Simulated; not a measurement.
# Simulated STM of Al(110) with every third atom of each close-packed row removed, part 2 of 3

What would an STM show on Al(110) with every third atom of each close-packed row removed at several biases?

Plane-wave DFT, PBEsol, built-in PAW (the session's first sound run).

So far, work function, upper face (eV): step 2 (relaxing the slab) 4.24.

### 3. Band densities for the images

This step: plane-wave DFT, PBEsol, built-in PAW; Tersoff-Hamann images.

In the Tersoff-Hamann model the current follows the density of the states between the Fermi level and the bias, at the tip's place. That density is a faint tail, so the mesh is dense, empty bands are added and converged tightly, and narrow windows give the spectrum.

The input, input.yaml:

```yaml
crystal:
  lattice:
    - [4.05, 0.0, 0.0]
    - [0.0, 8.5913473914, 0.0]
    - [0.0, 0.0, 22.7275649276]
  atoms:
    - { symbol: Al, position: [0.0, 1.7e-09, 0.3739951916] }
    - { symbol: Al, position: [0.0, 0.3333333317, 0.3739951916] }
    - { symbol: Al, position: [0.0, 0.6666666667, 0.3739951916] }
    - { symbol: Al, position: [0.5, 0.1666666667, 0.4369975958] }
    - { symbol: Al, position: [0.5, 0.5000000017, 0.4369975958] }
    - { symbol: Al, position: [0.5, 0.8333333317, 0.4369975958] }
    - { symbol: Al, position: [0.0, -0.0066118156, 0.4963604196] }
    - { symbol: Al, position: [0.0, 0.339945149, 0.4963604196] }
    - { symbol: Al, position: [0.0, 0.6666666667, 0.501508491] }
    - { symbol: Al, position: [0.5, 0.1666666667, 0.5566829767] }
    - { symbol: Al, position: [0.5, 0.5032160796, 0.5644104654] }
    - { symbol: Al, position: [0.5, 0.8301172537, 0.5644104654] }
    - { symbol: Al, position: [0.0, 0.0070973964, 0.6158378619] }
    - { symbol: Al, position: [0.0, 0.326235937, 0.6158378619] }
kpoints:
  mp_grid: { grid: [16, 8, 1] }
hamiltonian:
  xc: pbesol
scf:
  occupations: { method: fermi_dirac, width: 0.05 }
  convergence: { dr2_threshold: 1.0e-09 }
  n_extra_bands: 28
efield:
  axis: 3
  dipole_correction: true
  ramp_position: 0.97
  ramp_width: 0.06
output:
  band_densities:
    - { e_range: [-0.1, 0] }
    - { e_range: [-0.5, 0] }
    - { e_range: [-1.0, 0] }
    - { e_range: [0, 0.1] }
    - { e_range: [0, 0.5] }
    - { e_range: [0, 1.0] }
    - { e_range: [-2.0, -1.8] }
    - { e_range: [-1.8, -1.6] }
    - { e_range: [-1.6, -1.4] }
    - { e_range: [-1.4, -1.2] }
    - { e_range: [-1.2, -1.0] }
    - { e_range: [-1.0, -0.8] }
    - { e_range: [-0.8, -0.6] }
    - { e_range: [-0.6, -0.4] }
    - { e_range: [-0.4, -0.2] }
    - { e_range: [-0.2, 0.0] }
    - { e_range: [0.0, 0.2] }
    - { e_range: [0.2, 0.4] }
    - { e_range: [0.4, 0.6] }
    - { e_range: [0.6, 0.8] }
    - { e_range: [0.8, 1.0] }
    - { e_range: [1.0, 1.2] }
    - { e_range: [1.2, 1.4] }
    - { e_range: [1.4, 1.6] }
    - { e_range: [1.6, 1.8] }
    - { e_range: [1.8, 2.0] }
  band_residual_tolerance: 0.0001
  dos: { projected: true, e_range: [-5, 4] }
  write_potential: true
  write_density: true
  volumetric_format: npy
```

Run with:

```sh
$ dft run input.yaml --threads 2 --pin off --max-ram 3072MiB --backend cpu --events-out ev --progress --plain --runs-dir out
```

Numbers of over 12 decimals in the logs are rounded to 6 here.

Output:

```text
[...]
Crystal: 14 atoms, lattice volume = 790.805 Å³
Basis set: ecut = 420 eV, 15499 PW (Γ)
Bands: 49, of which v1, the nominal top of the filled ones, is band 21 counted from 1 (20 counted from 0)
Symmetry: 4 space group operations
[...]
k-points: 45 of 128
[...]
SCF iter   1: F=—  HF=-7338.516373 eV  |F-HF|=—  |Δ(HF+E_count)|=         —  Δρ=1.28e-3  dr2=1.10e-1  ethr=1.77e-3  p=-0.002 e·Å  D=-4.86e-4 V/Å  ΔV_dip=0.01 eV  dr2_dipole=4.43e-2  V_vac-E_F(+/−)=4.14/4.13 eV  ⟨swp⟩=8.1  Hψ=12127  notcnv=0  defer=559
[...]
SCF iter   8: F=-7338.513579 eV  HF=-7338.513579 eV  |F-HF|=2.79e-10  |Δ(HF+E_count)|=   5.95e-9  Δρ=1.07e-7  dr2=1.54e-10  ethr=2.38e-12  p=-0.031 e·Å  D=-7.11e-3 V/Å  ΔV_dip=0.16 eV  dr2_dipole=3.74e-13  V_vac-E_F(+/−)=4.26/4.10 eV  ⟨swp⟩=27.5  Hψ=20623  notcnv=0
SCF 1 converged in 8 iterations: F = -7338.513579 eV  dr2 = 1.54e-10
[...]
WARN: The output density's exchange-correlation potential varies sharply where the density is thin. Do not read a vacuum level from v_tot or v_xc, or from such a field of the output density. On a cell that repeats whose density bears no net charge and no dipole along the vacuum's axis use v_es (v_loc + v_h of the components); under efield.dipole_correction with no amplitude use v_es + v_field, which holds any externa [...]
SCF converged after 8 iterations
Free energy (F): -7338.513579 eV
[...]
Internal energy: -7338.460559 eV  (E = F + TS)
E sigma→0 (E₀):  -7338.487069 eV
Entropy (-TS):   -0.053020 eV (-3.787 meV/atom)
Fermi energy:    -0.612298 eV
Dipole field:    D = -0.007108 V/Å  (p = -0.031064 e·Å, saw-weighted, corrected)
Work function:   Φ+ = 4.2582 eV   Φ− = 4.0967 eV
[...]
--- Band table (eV; the first three rows and the last of 45) ---
  k-point 0: bands = [... 17 lower, -1.1467, -0.9835, -0.9511, -0.7942, -0.3833, 0.3211, 0.3922, 0.6225, ... 24 higher]
  k-point 1: bands = [... 17 lower, -1.0851, -1.0301, -0.5664, -0.5075, -0.0858, 0.0375, 0.3714, 0.4597, ... 24 higher]
  k-point 2: bands = [... 17 lower, -1.0169, -0.8288, -0.5200, -0.2185, -0.0696, 0.0942, 0.1338, 0.4882, ... 24 higher]
  k-point 44: bands = [... 17 lower, -2.3960, -2.0755, -1.9490, -1.6615, -0.9847, -0.4977, 0.1314, 0.3162, ... 24 higher]
--- Band densities, each state counted as filled ---
  window                                       electrons  max residual (eV)  cut levels
  e_range: [-0.1, 0]                            0.859375             5.8e-6           0
  e_range: [-0.5, 0]                            3.656250             5.9e-6           0
  e_range: [-1, 0]                              6.562500             5.9e-6           0
  e_range: [0, 0.1]                             0.468750             7.1e-6           0
  e_range: [0, 0.5]                             2.828125             2.7e-5           0
  e_range: [0, 1]                               6.562500             3.5e-5           0
  e_range: [-2, -1.8]                           1.187500             3.8e-6           0
  e_range: [-1.8, -1.6]                         1.406250             2.8e-6           0
  e_range: [-1.6, -1.4]                         1.234375             3.1e-6           0
  e_range: [-1.4, -1.2]                         1.250000             3.1e-6           0
  e_range: [-1.2, -1]                           0.937500             3.3e-6           0
  e_range: [-1, -0.8]                           1.390625             2.7e-6           0
  e_range: [-0.8, -0.6]                         0.906250             2.8e-6           0
  e_range: [-0.6, -0.4]                         1.203125             2.9e-6           0
  e_range: [-0.4, -0.2]                         1.562500             3.7e-6           0
  e_range: [-0.2, 0]                            1.500000             5.9e-6           0
  e_range: [0, 0.2]                             1.078125             1.0e-5           0
  e_range: [0.2, 0.4]                           1.140625             2.7e-5           0
  e_range: [0.4, 0.6]                           1.140625             3.0e-5           0
  e_range: [0.6, 0.8]                           1.546875             3.5e-5           0
  e_range: [0.8, 1]                             1.656250             3.1e-5           0
  e_range: [1, 1.2]                             1.187500             3.1e-5           0
  e_range: [1.2, 1.4]                           1.843750             3.5e-5           0
  e_range: [1.4, 1.6]                           1.468750             2.6e-5           0
  e_range: [1.6, 1.8]                           1.328125             3.2e-5           0
  e_range: [1.8, 2]                             1.703125             3.4e-5           0
```

Run time: 3.9 min. Hardware: 2 threads of Arm Neoverse N1, shared host; peak memory 2.2 GiB; 7.8 min of CPU time.

This step gave:

```yaml
energy_at_zero_smearing: -7338.4871 eV
work_function_upper_face: 4.258 eV
work_function_lower_face: 4.097 eV
dipole_along_the_normal: -0.03106 e·Å
decay_constant_at_minus_0p1_v: 1.122 Å⁻¹
decay_constant_at_minus_0p5_v: 1.096 Å⁻¹
decay_constant_at_minus_1_v: 1.124 Å⁻¹
decay_constant_at_plus_0p1_v: 1.039 Å⁻¹
decay_constant_at_plus_0p5_v: 1.076 Å⁻¹
decay_constant_at_plus_1_v: 1.031 Å⁻¹
step_between_the_vacuum_levels: 0.1616 eV
```

Tip height over the top atom over a1 and a2. Constant current at the density 1.415e-05 e/Å^3, sample bias +0.5 V.

Ten even steps from '_' (3.55 Å) to '@' (4.22 Å), each cell a mean:
```
@@@@@@@@@@@@@@%%%%%%######################%%%%%%@@@@@@@@@@@@
@@@@@@@@@@@@%%%%%%%%######**********######%%%%%%%%@@@@@@@@@@
@@@@%%%%%%%%%%######********++++++********######%%%%%%%%%%@@
##########********++++++==============++++++********########
++++++++++++++======----------::----------======++++++++++++
--------------::::::::..................::::::::------------
::::::::::::........______________________........::::::::::
::::::::::::........______________________........::::::::::
======----------::::::..................::::::----------====
****++++++++++======----------------------======++++++++++**
############******++++++==============++++++******##########
@@@@@@%%%%%%%%########******************########%%%%%%%%@@@@
@@@@@@@@@@@@%%%%%%%%######**********######%%%%%%%%@@@@@@@@@@
@@@@@@@@@@@@@@%%%%%%######################%%%%%%@@@@@@@@@@@@
@@@@@@@@@@@@%%%%%%########**********########%%%%%%@@@@@@@@@@
%%%%%%%%%%%%########**********************########%%%%%%%%%%
############********++++++++++++++++++++++********##########
************++++++++++++==============++++++++++++**********
**************++++++++++==============++++++++++************
############**********++++++++++++++++++**********##########
%%%%%%%%%%%%%%######**********************######%%%%%%%%%%%%
@@@@@@@@@@@@%%%%%%########**********########%%%%%%@@@@@@@@@@
```
Columns: a1 from 0 to 0.967; rows upwards: a2 from 0 to 0.967.

Tip height over the top atom over a1 and a2. Constant current at the density 5.131e-05 e/Å^3, sample bias +1 V.

Ten even steps from '_' (3.38 Å) to '@' (4.21 Å), each cell a mean:
```
@@@@@@@@@@@@@@@@%%%%%%%%%%%%%%%%%%%%%%%%%%%%%%@@@@@@@@@@@@@@
@@@@%%%%%%%%%%%%%%%%######################%%%%%%%%%%%%%%%%@@
%%##################**********************##################
************++++++++++++==============++++++++++++**********
==============----------------------------------============
::::::::::::::..................................::::::::::::
____________________________________________________________
....______________________________________________________..
::::::::::::::::::..........................::::::::::::::::
================------------------------------==============
************++++++++++++++==========++++++++++++++**********
%%%%%%%%############**********************############%%%%%%
@@@@@@%%%%%%%%%%%%%%######################%%%%%%%%%%%%%%@@@@
@@@@@@@@@@@@@@@@%%%%%%%%%%%%%%%%%%%%%%%%%%%%%%@@@@@@@@@@@@@@
@@@@@@@@@@@@@@@@@@@@%%%%%%%%%%%%%%%%%%%%%%@@@@@@@@@@@@@@@@@@
@@@@@@@@@@@@@@@@@@@@%%%%%%%%%%%%%%%%%%%%%%@@@@@@@@@@@@@@@@@@
@@@@@@@@@@@@@@@@@@%%%%%%%%%%%%%%%%%%%%%%%%%%@@@@@@@@@@@@@@@@
@@@@@@@@@@@@@@@@%%%%%%%%%%%%%%%%%%%%%%%%%%%%%%@@@@@@@@@@@@@@
@@@@@@@@@@@@@@@@%%%%%%%%%%%%%%%%%%%%%%%%%%%%%%@@@@@@@@@@@@@@
@@@@@@@@@@@@@@@@@@%%%%%%%%%%%%%%%%%%%%%%%%%%@@@@@@@@@@@@@@@@
@@@@@@@@@@@@@@@@@@@@%%%%%%%%%%%%%%%%%%%%%%@@@@@@@@@@@@@@@@@@
@@@@@@@@@@@@@@@@@@@@%%%%%%%%%%%%%%%%%%%%%%@@@@@@@@@@@@@@@@@@
```
Columns: a1 from 0 to 0.967; rows upwards: a2 from 0 to 0.967.

Tip height over the top atom over a1 and a2. Constant current at the density 3.653e-06 e/Å^3, sample bias -0.1 V.

Ten even steps from '_' (2.99 Å) to '@' (4.25 Å), each cell a mean:
```
@@@@@@@@@@@@@@%%%%%%%%%%##############%%%%%%%%%%@@@@@@@@@@@@
@@@@@@@@@@%%%%%%%%%%######**********######%%%%%%%%%%@@@@@@@@
%%%%%%%%%%%%%%######********++++++********######%%%%%%%%%%%%
##############******++++==============++++******############
**************++++======----::::::----======++++************
++++++++++++======----::::..........::::----======++++++++++
++++++========----::::....__________....::::----========++++
++++++========----::::....__________....::::----========++++
++++++++++++======----::::..........::::----======++++++++++
**************++++++====------::------====++++++************
##############******++++++==========++++++******############
%%%%%%%%%%%%%%########******++++++******########%%%%%%%%%%%%
@@@@@@@@@@%%%%%%%%%%########******########%%%%%%%%%%@@@@@@@@
@@@@@@@@@@@@@@@@%%%%%%%%##############%%%%%%%%@@@@@@@@@@@@@@
@@@@@@@@@@@@@@@@@@%%%%%%%%%%%%%%%%%%%%%%%%%%@@@@@@@@@@@@@@@@
@@@@@@@@@@@@@@@@@@@@%%%%%%%%%%%%%%%%%%%%%%@@@@@@@@@@@@@@@@@@
@@@@@@@@@@@@@@@@@@@@@@%%%%%%%%%%%%%%%%%%@@@@@@@@@@@@@@@@@@@@
@@@@@@@@@@@@@@@@@@@@@@%%%%%%%%%%%%%%%%%%@@@@@@@@@@@@@@@@@@@@
@@@@@@@@@@@@@@@@@@@@@@%%%%%%%%%%%%%%%%%%@@@@@@@@@@@@@@@@@@@@
@@@@@@@@@@@@@@@@@@@@@@%%%%%%%%%%%%%%%%%%@@@@@@@@@@@@@@@@@@@@
@@@@@@@@@@@@@@@@@@@@%%%%%%%%%%%%%%%%%%%%%%@@@@@@@@@@@@@@@@@@
@@@@@@@@@@@@@@@@@@%%%%%%%%%%%%%%%%%%%%%%%%%%@@@@@@@@@@@@@@@@
```
Columns: a1 from 0 to 0.967; rows upwards: a2 from 0 to 0.967.

Tip height over the top atom over a1 and a2. Constant current at the density 2.204e-05 e/Å^3, sample bias -0.5 V.

Values in Å, 12 rows by 16 columns, each cell a mean:
```
4.15 4.14 4.12 4.09 4.05 4.01 3.97 3.94 3.93 3.95 3.98 4.03 4.07 4.11 4.13 4.15
3.96 3.95 3.92 3.88 3.83 3.78 3.72 3.68 3.67 3.70 3.75 3.80 3.86 3.90 3.93 3.95
3.64 3.63 3.60 3.55 3.48 3.40 3.32 3.26 3.25 3.29 3.36 3.44 3.51 3.57 3.61 3.64
3.38 3.36 3.32 3.26 3.17 3.08 2.97 2.89 2.87 2.92 3.02 3.12 3.22 3.29 3.34 3.37
3.46 3.45 3.41 3.35 3.28 3.18 3.09 3.01 3.00 3.04 3.13 3.23 3.31 3.38 3.43 3.46
3.77 3.76 3.73 3.69 3.63 3.56 3.49 3.44 3.43 3.46 3.52 3.59 3.66 3.71 3.75 3.77
4.05 4.04 4.02 3.98 3.94 3.89 3.84 3.81 3.80 3.82 3.86 3.91 3.96 4.00 4.03 4.05
4.21 4.20 4.18 4.15 4.11 4.07 4.04 4.01 4.00 4.02 4.05 4.09 4.13 4.16 4.19 4.20
4.29 4.28 4.26 4.24 4.21 4.17 4.15 4.13 4.12 4.13 4.16 4.19 4.22 4.25 4.27 4.28
4.31 4.30 4.28 4.26 4.24 4.21 4.18 4.17 4.16 4.17 4.19 4.22 4.25 4.27 4.29 4.30
4.30 4.29 4.28 4.26 4.23 4.20 4.17 4.16 4.15 4.16 4.18 4.21 4.24 4.27 4.29 4.30
4.26 4.26 4.24 4.21 4.18 4.14 4.11 4.09 4.09 4.10 4.13 4.16 4.19 4.22 4.25 4.26
```
Columns: a1 from 0 to 0.967; rows upwards: a2 from 0 to 0.967.

Density over a1 and a2. Constant height 4 Å over the top atom, sample bias +0.1 V.

Values in units of 1e-6 e/Å³, 12 rows by 16 columns, each cell a mean:
```
4.7 4.6 4.4 4.1 3.8 3.5 3.3 3.1 3.1 3.2 3.4 3.6 3.9 4.2 4.5 4.6
3.7 3.6 3.4 3.2 3.0 2.8 2.6 2.5 2.5 2.5 2.7 2.9 3.1 3.3 3.5 3.6
2.3 2.3 2.2 2.1 2.0 1.8 1.7 1.7 1.7 1.7 1.8 1.9 2.0 2.1 2.2 2.3
1.6 1.6 1.6 1.5 1.4 1.3 1.3 1.2 1.2 1.2 1.3 1.4 1.5 1.5 1.6 1.6
1.8 1.8 1.7 1.7 1.6 1.5 1.4 1.4 1.3 1.4 1.4 1.5 1.6 1.7 1.8 1.8
2.8 2.8 2.6 2.5 2.3 2.2 2.0 2.0 1.9 2.0 2.1 2.2 2.4 2.6 2.7 2.8
4.2 4.1 3.9 3.7 3.4 3.1 2.9 2.8 2.8 2.8 3.0 3.2 3.5 3.8 4.0 4.1
4.8 4.7 4.5 4.3 3.9 3.6 3.4 3.3 3.2 3.3 3.5 3.8 4.1 4.4 4.6 4.8
4.6 4.5 4.3 4.1 3.8 3.6 3.4 3.3 3.2 3.3 3.5 3.7 4.0 4.2 4.4 4.5
4.1 4.1 3.9 3.8 3.6 3.4 3.2 3.1 3.1 3.2 3.3 3.5 3.6 3.8 4.0 4.1
4.3 4.2 4.1 3.9 3.6 3.4 3.3 3.2 3.2 3.2 3.3 3.5 3.7 4.0 4.1 4.2
4.8 4.7 4.5 4.2 3.9 3.7 3.4 3.3 3.3 3.4 3.5 3.8 4.1 4.4 4.6 4.7
```
Columns: a1 from 0 to 0.967; rows upwards: a2 from 0 to 0.967.

The local density of states 4 A over the top atom by energy, zero at the Fermi level; values in e/(Å³ eV):

```
energy (eV)  mean over the cell  over Al (atom 13)
      -1.90              7.6e-6             1.4e-5
      -1.70              6.2e-6             1.2e-5
      -1.50              9.4e-6             1.8e-5
      -1.30              8.8e-6             1.8e-5
      -1.10              6.6e-6             1.3e-5
      -0.90              9.9e-6             2.1e-5
      -0.70              6.5e-6             1.4e-5
      -0.50              1.9e-5             3.5e-5
      -0.30              4.3e-5             7.8e-5
      -0.10              5.7e-5             1.0e-4
      -0.05              3.7e-5             6.6e-5
       0.05              3.1e-5             4.9e-5
       0.10              2.6e-5             4.3e-5
       0.30              3.2e-5             5.3e-5
       0.50              2.8e-5             4.0e-5
       0.70              4.5e-5             7.1e-5
       0.90              1.2e-4             2.0e-4
       1.10              4.7e-5             8.1e-5
       1.30              8.7e-5             1.6e-4
       1.50              7.8e-5             1.5e-4
       1.70              5.1e-5             8.6e-5
       1.90              8.6e-5             1.1e-4
```

[end of part 2 of 3]

[Logs are printed without paths, hosts, clocks, repeated set-up lines and the standing remarks that a program may print on its own settings, such as how far it seeks lower states.]

[Hosts, paths, dates, database ids (printed as entryN), source tags and the programs' standing remarks are cut or masked in the printed files.]
